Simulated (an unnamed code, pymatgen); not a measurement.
# What does AlCuSeO look like in a diffractometer?

```cif
data_sample
_cell_length_a 5.44076
_cell_length_b 5.94143
_cell_length_c 10.15836
_cell_angle_alpha 90.0000
_cell_angle_beta 90.0000
_cell_angle_gamma 90.0000
_space_group_name_H-M_alt 'I2_12_12_1'
_space_group_IT_number 24
loop_
_space_group_symop_operation_xyz
  'x,y,z'
  '-x,-y+1/2,z'
  'x,-y,-z+1/2'
  '-x,y+1/2,-z+1/2'
  'x+1/2,y+1/2,z+1/2'
  '-x+1/2,-y,z+1/2'
  'x+1/2,-y+1/2,-z'
  '-x+1/2,y,-z'
loop_
_atom_site_label
_atom_site_type_symbol
_atom_site_fract_x
_atom_site_fract_y
_atom_site_fract_z
_atom_site_occupancy
  Se1 Se 0.19075 0.000000 0.750000 1
  Cu1 Cu 0.500000 0.250000 0.70435 1
  Al1 Al 0.000000 0.750000 0.58191 1
  O1 O 0.750000 0.14288 0.000000 1
```

The structure is made up (other elements in a known structure type) and was relaxed with DFT (PBE) in that symmetry; it need not be stable.

Q: Which lines appear with Cu Kα1 X-rays, λ = 1.54056 Å between 0° and 50°, and how strong are they (lines of intensity 2 or more; no thermal factor)?

```csv
2θ (°),d (Å),I,hkl
17.276,5.1286,6.0,011
17.446,5.0792,81.5,002
18.484,4.7962,6.9,101
22.135,4.0125,33.7,110
28.322,3.1486,100.0,112
30.358,2.9419,17.0,013
31.083,2.8748,6.8,103
34.961,2.5643,3.9,022
35.313,2.5396,15.8,004
35.516,2.5255,34.8,121
37.389,2.4032,12.8,211
42.072,2.1459,17.4,114
43.784,2.0659,28.3,123
45.155,2.0063,28.3,220
45.369,1.9973,11.2,213
47.036,1.9304,4.0,024
47.243,1.9224,6.8,015
48.762,1.8660,22.1,222
48.900,1.8610,7.5,130
49.030,1.8564,3.2,204
```

The strongest lines are 112 at 28.32°, 002 at 17.45° and 121 at 35.52°. Calculated with pymatgen: kinematic powder X-ray diffraction, neutral independent atoms without anomalous dispersion, Lorentz-polarisation factor of an unpolarised beam without monochromator.

Intensity goes as |F|² × multiplicity × Lorentz-polarisation factor, with F = Σ f exp(−B s²) × Σ exp 2πi(hx + ky + lz) over the elements, s = sin θ/λ (f in electrons):

| hkl | s (Å⁻¹) | Se: f·T × phase sum | Cu: f·T × phase sum | Al: f·T × phase sum | O: f·T × phase sum | abs F | m | LP | I |
| --- | --- | --- | --- | --- | --- | --- | --- | --- | --- |
| 112 | 0.159 | 28.77 × (0.00-3.73i) | 25.06 × (2.17) | 9.89 × (3.43) | 6.32 × (0.00-2.49i) | 151.4 | 8 | 30.6 | 100.0 |
| 002 | 0.098 | 31.51 × (-4.00) | 27.13 × (-3.36) | 11.27 × (2.06) | 7.27 × (4.00) | 164.9 | 2 | 84.0 | 81.5 |
| 022 | 0.195 | 27.18 × (-4.00) | 23.74 × (3.36) | 9.24 × (-2.06) | 5.71 × (-0.89) | 53.1 | 4 | 19.4 | 3.9 |

For 112, |F| is 54 % of what all atoms in phase would give; for 022 it is 20 %.

Q: Which lines appear with neutrons of λ = 1.5402 Å between 5° and 55°, and how strong are they (lines of intensity 0.1 or more; isotropic B of 1.3 Å² (Se), 1.12 Å² (Cu), 1.58 Å² (Al) and 2.13 Å² (O))?

| 2θ (°) | d (Å) | I | hkl |
| --- | --- | --- | --- |
| 17.272 | 5.1286 | 22.3 | 011 |
| 17.442 | 5.0792 | 18.7 | 002 |
| 18.479 | 4.7962 | 5.5 | 101 |
| 22.130 | 4.0125 | 7.1 | 110 |
| 28.315 | 3.1486 | 100.0 | 112 |
| 30.049 | 2.9707 | 2.6 | 020 |
| 30.350 | 2.9419 | 27.4 | 013 |
| 31.076 | 2.8748 | 7.5 | 103 |
| 34.953 | 2.5643 | 3.8 | 022 |
| 35.304 | 2.5396 | 21.5 | 004 |
| 35.508 | 2.5255 | 38.8 | 121 |
| 37.380 | 2.4032 | 14.0 | 211 |
| 37.463 | 2.3981 | 3.4 | 202 |
| 42.062 | 2.1459 | 8.5 | 114 |
| 43.773 | 2.0659 | 38.2 | 123 |
| 45.144 | 2.0063 | 28.3 | 220 |
| 45.358 | 1.9973 | 7.2 | 213 |
| 46.678 | 1.9439 | 0.3 | 031 |
| 47.024 | 1.9304 | 2.7 | 024 |
| 47.231 | 1.9224 | 4.1 | 015 |
| 47.734 | 1.9033 | 1.4 | 105 |
| 48.750 | 1.8660 | 27.4 | 222 |
| 48.888 | 1.8610 | 14.7 | 130 |
| 49.018 | 1.8564 | 9.0 | 204 |
| 51.106 | 1.7854 | 14.9 | 301 |
| 52.298 | 1.7474 | 9.6 | 132 |
| 53.548 | 1.7095 | 1.1 | 033 |
| 54.111 | 1.6931 | 0.9 | 006 |

The strongest lines are 112 at 28.32°, 121 at 35.51° and 123 at 43.77°. Calculated with pymatgen: kinematic powder neutron diffraction, constant wavelength, bound coherent scattering lengths of natural elements, Lorentz factor 1/(sin² θ cos θ), nuclear scattering alone.

Intensity goes as |F|² × multiplicity × Lorentz factor, with F = Σ b exp(−B s²) × Σ exp 2πi(hx + ky + lz) over the elements, s = sin θ/λ (b in fm):

| hkl | s (Å⁻¹) | Se: b·T × phase sum | Cu: b·T × phase sum | Al: b·T × phase sum | O: b·T × phase sum | abs F | m | L | I |
| --- | --- | --- | --- | --- | --- | --- | --- | --- | --- |
| 112 | 0.159 | 7.71 × (0.00-3.73i) | 7.50 × (2.17) | 3.31 × (3.43) | 5.50 × (0.00-2.49i) | 50.7 | 8 | 17.2 | 100.0 |
| 002 | 0.098 | 7.87 × (-4.00) | 7.63 × (-3.36) | 3.40 × (2.06) | 5.68 × (4.00) | 27.4 | 2 | 44.0 | 18.7 |
| 114 | 0.233 | 7.43 × (0.00+3.73i) | 7.26 × (-3.65) | 3.17 × (3.53) | 5.17 × (0.00-2.49i) | 21.3 | 8 | 8.3 | 8.5 |

For 112, |F| is 53 % of what all atoms in phase would give; for 114 it is 23 %.

Scattering powers: Se Z = 34, b = 7.97 fm, Cu Z = 29, b = 7.718 fm, Al Z = 13, b = 3.449 fm and O Z = 8, b = 5.803 fm.

What the underlying runs cost (AlCuSeO), all on 4 threads of Arm Neoverse V2, shared host:

| program | run | level | atoms | k-mesh | cutoff | wall time |
| --- | --- | --- | --- | --- | --- | --- |
| pymatgen | X-ray powder pattern | – | – | – | – | 1.7 s |
| pymatgen | neutron powder pattern | – | – | – | – | 1.2 s |
| unnamed code | cell relaxation | PBE, spin-polarised | 8 | 8×8×8 | 420 eV | 15 min |

[Logs are printed without paths, hosts, clocks, repeated set-up lines and the standing remarks that a program may print on its own settings, such as how far it seeks lower states.]

[A formula made up here can match a known compound.]
